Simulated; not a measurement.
# SnGe (model cell, started as rocksalt type): phonons and vibrational spectra

Task: relax SnGe (model cell, started as rocksalt type), then find its harmonic phonons.

Calculated with an electronic-structure code; DFT PBEsol, scalar-relativistic, plane waves, PAW.

The structure was built from a prototype and need not be the compound's stable phase.

## 1. The structure

It takes space group Fm-3m (No. 225, cubic). Conventional cell: a = 5.380 Å, b = 5.380 Å, c = 5.380 Å, α = 90.00°, β = 90.00°, γ = 90.00°. Nearest to Sn lie 6 Ge at 2.69 Å. Ge has 6 Sn at 2.69 Å nearest. Farther neighbours are not listed.

## 2. Coarse relaxation

The start is far from rest, so a relaxation with loose tolerances brings it close first.

File input.yaml:

```yaml
crystal:
  lattice:
    - [0.0, 2.69, 2.69]
    - [2.69, 0.0, 2.69]
    - [2.69, 2.69, 0.0]
  atoms:
    - { symbol: Sn, position: [0.0, 0.0, 0.0] }
    - { symbol: Ge, position: [0.5, 0.5, 0.5] }
kpoints:
  mp_grid: { grid: [6, 6, 6] }
hamiltonian:
  xc: pbesol
scf:
  occupations: { method: gaussian, width: 0.1 }
output:
  forces: true
  stress: true
  eigenvalues: true
relax:
  adjacent_minimum: "off"
  f_tol: 0.05
  max_steps: 80
  cell: { stress_tol: 0.5 }
```

Run with:

```bash
$ dft run input.yaml --threads 4 --pin off --max-ram 7168MiB --backend cpu --events-out ev --progress --plain --runs-dir out
```

Numbers of over 12 decimals in the logs are rounded to 6 here.

Log:

```text
The last accepted step is kept in <dir> (removed where the run ends without a failure and the disk answers)
Engine: dft, aarch64-unknown-linux-gnu
Pseudopotentials: kind: paw
Pseudopotential: Sn, paw, valence charge 14, recommended cutoff 420 eV (normal), Sn.paw
Pseudopotential: Ge, paw, valence charge 14, recommended cutoff 420 eV (normal), Ge.paw
Functional definition: PBEsol
  exchange = pbesol_x
[...]
--- Relaxed structure (4 steps of the walk, 4 accepted, 1 SCFs on fresh bases) ---
  F+E_penalty+E_count = -10202.99601010 eV   max|allowed force component| = 2.998e-29 eV/Å   (the final SCF, on the basis selected at the relaxed cell)
  cell:  # Å, volume = 46.6805 Å³
    - [0, 2.857821, 2.857821]
    - [2.857821, 0, 2.857821]
    - [2.857821, 2.857821, 0]
  atoms:
    - { symbol: Sn, position: [0, 0, 0] }
    - { symbol: Ge, position: [0.500000, 0.5, 0.5] }
[key lines of the parts left out:]
SCF converged after 5 iterations
Free energy (F): -10202.996010 eV
Fermi energy:    10.461340 eV
P = ⅓ Tr σ = 0.1038 GPa (1.038 kbar)
```

It took 3.9 s on 4 threads of Arm Neoverse N1, shared host; peak memory 0.34 GiB; 10 s of CPU time.

The steps of the relaxation:

```
step  energy less that of the first step (eV)  largest force component (eV/Å)  pressure (GPa)  volume (Å³)
   1                                   0.0000                          0.0000           17.86        38.93
   2                                  -0.3454                          0.0000            2.83        44.91
   3                                  -0.3594                          0.0000            0.68        46.24
   4                                  -0.3603                          0.0000            0.04        46.68
  5*                                  -0.3632                          0.0000            0.10        46.68
```

Relaxation steps marked * repeat the geometry before them on a plane-wave basis chosen anew for their cell, so energy and pressure can jump there.

The run keeps the 48 symmetry operations that it works with, so distortions that break them were not tested.

```
conventional cell, symmetrised  before  after   change
                         a (Å)   5.380  5.716   +6.2 %
                         b (Å)   5.380  5.716   +6.2 %
                         c (Å)   5.380  5.716   +6.2 %
              volume (Å³/atom)   19.47  23.34  +19.9 %
```

The relaxed structure:

```xyz
2
Lattice="0.0000 2.8578 2.8578 2.8578 0.0000 2.8578 2.8578 2.8578 0.0000" Properties=species:S:1:pos:R:3 pbc="T T T"
Sn    0.0000    0.0000    0.0000
Ge    2.8578    2.8578    2.8578
```

This step gave:

- pressure: 0.1038 GPa
- volume per atom: 23.34 Å³
- gap on the k-mesh: 0 eV

In this step the volume went from 19.47 to 23.34 Å³/atom.

## 3. Bringing the structure to rest

Harmonic phonons are second derivatives at a point where the forces vanish, and they are wanted at zero stress, so atoms and cell are relaxed first.

File input.yaml:

```yaml
crystal:
  lattice:
    - [0.0, 2.8578211077, 2.8578211077]
    - [2.8578211077, 0.0, 2.8578211077]
    - [2.8578211077, 2.8578211077, 0.0]
  atoms:
    - { symbol: Sn, position: [0.0, 0.0, 0.0] }
    - { symbol: Ge, position: [0.5, 0.5, 0.5] }
kpoints:
  mp_grid: { grid: [12, 12, 12] }
hamiltonian:
  xc: pbesol
scf:
  occupations: { method: gaussian, width: 0.1 }
output:
  forces: true
  stress: true
  eigenvalues: true
  write_density: true
  write_potential: true
  elf: true
  volumetric_format: npy
relax:
  adjacent_minimum: "off"
  f_tol: 0.005
  max_steps: 80
  cell: { stress_tol: 0.05 }
```

Log:

```text
[...]
Crystal: 2 atoms, lattice volume = 46.680 Å³
Basis set: ecut = 420 eV, 941 PW (Γ), exchange–correlation on 60×60×60 points (8 copies of the dense FFT grid, shifted against one another)
Bands: 18, of which v1, the nominal top of the filled ones, is band 14 counted from 1 (13 counted from 0)
Symmetry: 48 space group operations
[...]
k-points: 72 of 1728
[...]
SCF iter   1: F=—  HF=-10203.030924 eV  |F-HF|=—  |Δ(HF+E_count)|=         —  Δρ=2.68e-3  dr2=2.95e-3  ethr=1.77e-3  ⟨swp⟩=5.7  Hψ=6181  notcnv=0
[...]
SCF iter   8: F=-10203.028764 eV  HF=-10203.028764 eV  |F-HF|=3.31e-9  |Δ(HF+E_count)|=   6.02e-8  Δρ=2.70e-6  dr2=4.85e-9  ethr=2.56e-10  ⟨swp⟩=7.8  Hψ=7811  notcnv=0
SCF 1 converged in 8 iterations: F = -10203.028764 eV  dr2 = 4.85e-9
[...]
relax step   1: F+E_penalty+E_count = -10203.02876378 eV  Δ(F+E_penalty+E_count) = +0.000e0 eV  max|allowed force component| = 2.419e-29 eV/Å  Δτ_max = 0.0000 Å  P = -0.384 GPa  Ω = 46.680 Å³  (8 SCF iters, dr2 threshold 1.00e-7 eV, accepted)
Crystal: 2 atoms, lattice volume = 46.208 Å³
Basis set: ecut = 420 eV, 893 PW (Γ), exchange–correlation on 60×60×60 points (8 copies of the dense FFT grid, shifted against one another)
[...]
SCF iter   4: F=-10203.029034 eV  HF=-10203.029034 eV  |F-HF|=2.05e-8  |Δ(HF+E_count)|=   1.60e-7  Δρ=1.26e-5  dr2=1.07e-7  ethr=7.14e-10  ⟨swp⟩=9.8  Hψ=9365  notcnv=0
SCF 2 converged in 4 iterations: F = -10203.029034 eV  dr2 = 1.07e-7
relax step   2: F+E_penalty+E_count = -10203.02903378 eV  Δ(F+E_penalty+E_count) = -2.700e-4 eV  max|allowed force component| = 3.632e-30 eV/Å  Δτ_max = 0.0000 Å  P = +0.280 GPa  Ω = 46.208 Å³  energy of the carried Pulay correction = +1.074e-4 eV  (4 SCF iters, dr2 threshold 2.00e-7 eV, accepted)
Crystal: 2 atoms, lattice volume = 46.406 Å³
[...]
SCF iter   3: F=-10203.029159 eV  HF=-10203.029159 eV  |F-HF|=3.27e-8  |Δ(HF+E_count)|=   3.11e-7  Δρ=1.45e-5  dr2=9.68e-8  ethr=6.99e-10  ⟨swp⟩=7.5  Hψ=8347  notcnv=0
SCF 3 converged in 3 iterations: F = -10203.029159 eV  dr2 = 9.68e-8
relax step   3: F+E_penalty+E_count = -10203.02915876 eV  Δ(F+E_penalty+E_count) = -1.250e-4 eV  max|allowed force component| = 1.268e-28 eV/Å  Δτ_max = 0.0000 Å  P = -0.003 GPa  Ω = 46.406 Å³  energy of the carried Pulay correction = +6.222e-5 eV  (3 SCF iters, dr2 threshold 1.96e-7 eV, accepted)
Basis set: ecut = 420 eV, 893 PW (Γ), exchange–correlation on 54×54×54 points (8 copies of the dense FFT grid, shifted against one another)
[...]
SCF iter   6: F=-10203.029101 eV  HF=-10203.029101 eV  |F-HF|=3.64e-12  |Δ(HF+E_count)|=    0.00e0  Δρ=7.62e-8  dr2=3.04e-12  ethr=1.00e-12  ⟨swp⟩=5.8  Hψ=5350  notcnv=0
SCF 4 converged in 6 iterations: F = -10203.029101 eV  dr2 = 3.04e-12
relax step   4: F+E_penalty+E_count = -10203.02910082 eV  Δ(F+E_penalty+E_count) = +5.794e-5 eV  max|allowed force component| = 9.624e-29 eV/Å  Δτ_max = 0.0000 Å  P = -0.003 GPa  Ω = 46.406 Å³  stress off target by 3.00e-3 GPa  SCF on the basis re-selected at this cell (its energy is not comparable with the rows above)  (6 SCF iters)
basis re-selected at this cell: Δ(F+E_penalty+E_count) = +5.794e-5 eV, ΔP = -0.000 GPa vs the last step (what re-selecting the basis moved, of the pressure what is left beyond the Pulay correction that the steps carried, after the strain that the cell walked since its last selection, with what the two solves' SCF thresholds leave and, on support functions, any second-order correction that the steps lacked; it is no measure of the basis error at this ecutwfc). The dense FFT grid was sized anew with the basis: this SCF ran on 27×27×27 points, the steps before it on 30×30×30, so part of this shift can come from that change (see relax.cell in the input reference). [rest of the remark cut]
SCF converged after 6 iterations
Free energy (F): -10203.029101 eV
[...]
Internal energy: -10203.023170 eV  (E = F + TS)
E sigma→0 (E₀):  -10203.026135 eV
Entropy (-TS):   -0.005931 eV (-2.966 meV/atom)
Fermi energy:    10.436707 eV
[...]
--- Stress (GPa, compression-positive) ---
       -0.003004       0.000000       0.000000
        0.000000      -0.003004      -0.000000
        0.000000      -0.000000      -0.003004
  P = ⅓ Tr σ = -0.0030 GPa (-0.030 kbar)
--- Band table (eV; the first three rows and the last of 72) ---
  k-point 0: bands = [... 10 lower, -1.5890, 9.9269, 10.5996, 10.5996, 10.5996, 16.6323, 16.6323, 16.6323]
  k-point 1: bands = [... 10 lower, -1.4948, 8.8010, 10.6028, 10.6028, 11.4767, 16.0717, 16.0717, 16.1456]
  k-point 2: bands = [... 10 lower, -1.2127, 7.3023, 10.6278, 10.6278, 12.1936, 15.0572, 15.0572, 15.4747]
  k-point 71: bands = [... 10 lower, 2.5273, 3.6272, 6.2125, 6.2125, 12.8784, 13.2605, 17.0864, 17.0864]
--- Relaxed structure (3 steps of the walk, 3 accepted, 1 SCFs on fresh bases) ---
[...]
cell:  # Å, volume = 46.4063 Å³
    - [0, 2.852216, 2.852216]
    - [2.852216, 0, 2.852216]
    - [2.852216, 2.852216, 0]
  atoms:
    - { symbol: Sn, position: [0, 0, 0] }
    - { symbol: Ge, position: [0.500000, 0.500000, 0.500000] }
```

The job ended after 8.7 s (4 threads; peak memory 0.41 GiB; 29 s of CPU time).

Relaxation path:

```
step  energy less that of the first step (eV)  largest force component (eV/Å)  pressure (GPa)  volume (Å³)
   1                                   0.0000                          0.0000           -0.38        46.68
   2                                  -0.0003                          0.0000            0.28        46.21
   3                                  -0.0004                          0.0000            0.00        46.41
  4*                                  -0.0003                          0.0000            0.00        46.41
```

Relaxation steps marked * repeat the geometry before them on a plane-wave basis chosen anew for their cell, so energy and pressure can jump there.

The run keeps the 48 symmetry operations that it works with, so distortions that break them were not tested.

```
conventional cell, symmetrised  before  after  change
                         a (Å)   5.716  5.704  -0.2 %
                         b (Å)   5.716  5.704  -0.2 %
                         c (Å)   5.716  5.704  -0.2 %
              volume (Å³/atom)   23.34  23.20  -0.6 %
```

The relaxed structure:

```xyz
2
Lattice="0.0000 2.8522 2.8522 2.8522 0.0000 2.8522 2.8522 2.8522 0.0000" Properties=species:S:1:pos:R:3 pbc="T T T"
Sn    0.0000    0.0000    0.0000
Ge    2.8522    2.8522    2.8522
```

Numbers from this step:

```
pressure        : -0.003004 GPa
volume per atom : 23.20 Å³
```

Electrostatic potential energy in the ac plane of the conventional cell at fractional y = 0.000, with atoms of Sn and Ge within 0.2 Å of it. With pseudopotentials it is smooth inside the atoms' cores, unlike the true potential.

Values in eV, 16 rows by 16 columns, each cell a mean:
```
 36  15  -7   4   9   1 -17 -28 -29 -24  -8   7   8  -3   0  31
  4  -5  -2   8  10   7  -6 -17 -20 -13   2  10  10   3  -7   0
 -4   0   7  11  12  11   7   1   0   4   9  12  12   9   3  -3
  7   9  11  13  13  12  10   9   8   9  11  13  13  12  10   8
  6   8  11  12  13  11   8   4   3   6  10  12  13  12  10   7
-10  -3   7  11  11   7  -2  -7  -6  -6   3  10  11   9   2  -8
-26 -19  -3   8   9   0  -5  15  22   2  -6   6   9   4 -13 -24
-30 -26 -10   6   7  -4   4  36  37  22  -6   3   8   0 -20 -29
-29 -24  -8   7   8  -3   0  31  36  15  -7   4   9   1 -17 -28
-20 -13   2  10  10   3  -7   0   4  -5  -2   8  10   7  -6 -17
  0   4   9  12  12   9   3  -3  -4   0   7  11  12  11   7   1
  8   9  11  13  13  12  10   8   7   9  11  13  13  12  10   9
  3   6  10  12  13  12  10   7   6   8  11  12  13  11   8   4
 -6  -6   3  10  11   9   2  -8 -10  -3   7  11  11   7  -2  -7
 22   2  -6   6   9   4 -13 -24 -26 -19  -3   8   9   0  -5  15
 37  22  -6   3   8   0 -20 -29 -30 -26 -10   6   7  -4   4  36
```
Columns run along a (5.7 Å; values clipped at the 3rd and 97th percentile), rows up along c (5.7 Å), edges of the conventional cell, whose origin can differ from the input's. Atoms in or near the plane, at fractional coordinates: Sn at (0.00, 0.00), Sn at (0.50, 0.50), Ge at (0.50, 0.00), Ge at (0.00, 0.50).

ELF in the ac plane of the conventional cell at fractional y = 0.000, with atoms of Sn and Ge within 0.2 Å of it. It is the smooth field of the valence electrons, not physical close to the nuclei.

Ten even steps from '0' (0.01) to '9' (0.53), each cell a mean:
```
0257985103798630
3466887556887653
6665578889865566
8864358999643578
9974456777644689
7887666555666887
2589864213579963
0279863001579850
0379863002579851
5688765334668875
8986556666655788
9964357888643589
7764468999744567
5566688778876665
1357996325898642
0157985002798630
```
Columns run along a (5.7 Å), rows up along c (5.7 Å), edges of the conventional cell, whose origin can differ from the input's. Atoms in or near the plane, at fractional coordinates: Sn at (0.00, 0.00), Sn at (0.50, 0.50), Ge at (0.50, 0.00), Ge at (0.00, 0.50).

Valence density in the ac plane of the conventional cell at fractional y = 0.000, with atoms of Sn and Ge within 0.2 Å of it. It is the smooth field of the valence electrons, not physical close to the nuclei.

Ten steps, logarithmic in the rise over the least value, from '_' (0 e/Å³) to '@' (38 e/Å³), each cell a mean:
```
##++::..__..--##%%++::____..==**
==--..______..--==::..____..::==
....__________......________....
________________________________
..____________....______________
::..________..::--::..______..::
**==..____..--++**==::____..::++
@@**::..__..==####**--..__..==%%
%%++::____..==**##++::..__..--##
==::..____..::====--..______..--
....________........__________..
________________________________
..______________..____________..
--::..______..::::..________..::
**==::____..::++**==..____..--++
##**--..__..==%%@@**::..__..==##
```
Columns run along a (5.7 Å), rows up along c (5.7 Å), edges of the conventional cell, whose origin can differ from the input's. Atoms in or near the plane, at fractional coordinates: Sn at (0.00, 0.00), Sn at (0.50, 0.50), Ge at (0.50, 0.00), Ge at (0.00, 0.50).

In this step the volume went from 23.34 to 23.20 Å³/atom.

## 4. Relaxing to small forces for the phonons

Phonons need a cell at rest on their own settings, so the relaxation is repeated with tight tolerances on forces and stress on the k mesh and occupations of the first response run.

File input.yaml:

```yaml
crystal:
  lattice:
    - [0.0, 2.8522159423, 2.8522159423]
    - [2.8522159423, 0.0, 2.8522159423]
    - [2.8522159423, 2.8522159423, 0.0]
  atoms:
    - { symbol: Sn, position: [0.0, 0.0, 0.0] }
    - { symbol: Ge, position: [0.5, 0.5, 0.5] }
kpoints:
  mp_grid: { grid: [12, 12, 12] }
hamiltonian:
  xc: pbesol
scf:
  occupations: { method: methfessel_paxton, width: 0.15 }
output:
  forces: true
  stress: true
  eigenvalues: true
relax:
  adjacent_minimum: "off"
  f_tol: 0.001
  max_steps: 60
  cell: { stress_tol: 0.01 }
```

Log:

```text
[...]
Crystal: 2 atoms, lattice volume = 46.406 Å³
Basis set: ecut = 420 eV, 893 PW (Γ), exchange–correlation on 54×54×54 points (8 copies of the dense FFT grid, shifted against one another)
Bands: 18, of which v1, the nominal top of the filled ones, is band 14 counted from 1 (13 counted from 0)
Symmetry: 48 space group operations
[...]
k-points: 72 of 1728
[...]
k-point 71: bands = [... 10 lower, 2.5305, 3.6316, 6.2155, 6.2155, 12.8837, 13.2665, 17.0914, 17.0914]
--- Relaxed structure (2 steps of the walk, 2 accepted, 1 SCFs on fresh bases) ---
[...]
cell:  # Å, volume = 46.3915 Å³
    - [0, 2.851912, 2.851912]
    - [2.851912, 0, 2.851912]
    - [2.851912, 2.851912, 0]
  atoms:
    - { symbol: Sn, position: [0, 0, 0] }
    - { symbol: Ge, position: [0.5, 0.5, 0.5] }
[key lines of the parts left out:]
SCF converged after 7 iterations
Free energy (F): -10203.025869 eV
Fermi energy:    10.446090 eV
P = ⅓ Tr σ = 0.0089 GPa (0.089 kbar)
```

The job ended after 6.5 s (4 threads; peak memory 0.39 GiB).

Little changed from the start: no atom moved by 0.005 Å and no cell edge by 0.1 %.

This step gave:

| Item | Value |
| --- | --- |
| pressure | 0.008886 GPa |

The forces vanish by symmetry and the pressure is 0.009 GPa, within the tolerances set. The cell now holds 23.20 Å³/atom.

## 5. Modes at Γ

The zone centre comes first: it holds the modes that light can see, as far as symmetry allows. No field response is asked, since the mesh shows no gap.

input.yaml, the sections that differ from step 4:

```yaml
crystal:
  lattice:
    - [0.0, 2.8519116412, 2.8519116412]
    - [2.8519116412, 0.0, 2.8519116412]
    - [2.8519116412, 2.8519116412, 0.0]
  atoms:
    - { symbol: Sn, position: [0.0, 0.0, 0.0] }
    - { symbol: Ge, position: [0.5, 0.5, 0.5] }
output:
  eigenvalues: true
phonons:
  method: dfpt
# kpoints, hamiltonian, scf: as in step 4
# relax: removed
```

Log:

```text
[...]
Crystal: 2 atoms, lattice volume = 46.391 Å³
Basis set: ecut = 420 eV, 893 PW (Γ), exchange–correlation on 54×54×54 points (8 copies of the dense FFT grid, shifted against one another)
Bands: 18, of which v1, the nominal top of the filled ones, is band 14 counted from 1 (13 counted from 0)
Symmetry: 48 space group operations
k-points: 163 of 1728 (irreducible under 8 space group operations, time reversal used)
[...]
SCF iter   1: F=—  HF=-10203.028055 eV  |F-HF|=—  |Δ(HF+E_count)|=         —  Δρ=2.72e-3  dr2=3.04e-3  ethr=1.77e-3  ⟨swp⟩=5.3  Hψ=13705  notcnv=0
[...]
SCF iter  11: F=-10203.025869 eV  HF=-10203.025869 eV  |F-HF|=1.82e-12  |Δ(HF+E_count)|=  3.64e-12  S|Δr|=    0.00e0  Δρ=7.88e-9  dr2=2.98e-14  ethr=1.00e-12  ⟨swp⟩=5.6  Hψ=12310  notcnv=0
SCF 1 converged in 11 iterations: F = -10203.025869 eV  dr2 = 2.98e-14
[...]
DFPT response loops at Γ: preconditioner auto → Kerker (q_TF=auto, 2.508 Å⁻¹) (partly filled bands, converged f_vac=0.000); β = 1.00, the filter's whole step (`scf.mixing.beta` (0.50) is not read by the response loops under this deck's `scf.mixing.preconditioner`; to damp them name `kerker` or `kerker_dos`, under which they read `scf.mixing.beta`, and type it under 1.00, their step now; both keys bind the ground state too); Broyden in place of MSR1
SCF converged after 11 iterations
[...]
Free energy (F): -10203.025869 eV
[...]
Internal energy: -10203.026032 eV  (E = F + TS)
E sigma→0 (E₀):  -10203.025910 eV
Entropy (-TS):   0.000163 eV (0.081 meV/atom)
Fermi energy:    10.446090 eV
[...]
--- Band table (eV; the first three rows and the last of 163) ---
  k-point 0: bands = [... 10 lower, -1.5869, 9.9342, 10.6039, 10.6039, 10.6039, 16.6386, 16.6386, 16.6386]
  k-point 1: bands = [... 10 lower, -1.4927, 8.8067, 10.6071, 10.6071, 11.4826, 16.0777, 16.0777, 16.1513]
  k-point 2: bands = [... 10 lower, -1.2105, 7.3072, 10.6322, 10.6322, 12.1998, 15.0629, 15.0629, 15.4806]
  k-point 162: bands = [... 10 lower, 2.5305, 3.6316, 6.2155, 6.2155, 12.8837, 13.2665, 17.0914, 17.0914]
--- Phonons (Γ-DFPT): 2 representative perturbations + reference, on 163 of 1728 k-points (Σ response iterations 6) ---
  k mesh reduced under 8 symmetry operations, with k and −k counted as one. Each operation leaves every solved perturbation unchanged. A smaller set is not used because it would not reduce the number of displacements times k-points to solve
  ASR residual: 2.799e-5 → 0.000e0 eV/Å²; symmetrization residual: 4.512e-6 eV/Å²
  ASR residual per site (eV/Å²): 5.74e-6 2.80e-5
  Γ frequencies (cm⁻¹): 0.00 0.00 0.00 137.88 137.88 137.88
  non-analytic LO–TO correction: not included (Born effective charges unavailable; polar crystals: no LO–TO splitting at Γ)
```

It took 23 s on 4 threads; peak memory 0.7 GiB.

Reading the cycles: dr2 is the Hartree energy of the density residual (eV), the measure of convergence; HF is the Harris–Foulkes estimate of the energy, which meets the free energy F at convergence.

This step gave:

| Quantity | Value |
| --- | --- |
| sum-rule residual before enforcement | 2.80e-5 eV/Å² |
| point group | m-3m |
| highest optical mode at the zone centre (no LO-TO term) | 137.9 cm⁻¹ |
| lowest optical zone-centre mode | 137.9 cm⁻¹ |

Patterns of degenerate modes are one choice out of their space. The modes at Γ (shares of kinetic energy by element, %):

```
mode  frequency (cm⁻¹)  symmetry  Sn %  Ge %
   1               0.0  acoustic    62    38
   2               0.0  acoustic    62    38
   3               0.0  acoustic    62    38
   4             137.9       T1u    38    62
   5             137.9       T1u    38    62
   6             137.9       T1u    38    62
```

Displacements in mode 6 (137.9 cm⁻¹), the largest set to 1:
```
Sn1  0.00  0.00 -0.61
Ge2  0.00  0.00  1.00
```

Before it was imposed, the acoustic sum rule was missed by 2.8e-5 eV/Å². Small misses are needed for a sound result but don't prove that mesh and cutoff are converged. The lowest optical mode is real, 138 cm⁻¹.

(Continued in part 2 of 2.)

[Logs are printed without paths, hosts, clocks, repeated set-up lines and the standing remarks that a program may print on its own settings, such as how far it seeks lower states.]

[Hosts, paths, dates, database ids (printed as entryN), source tags and the programs' standing remarks are cut or masked in the printed files.]
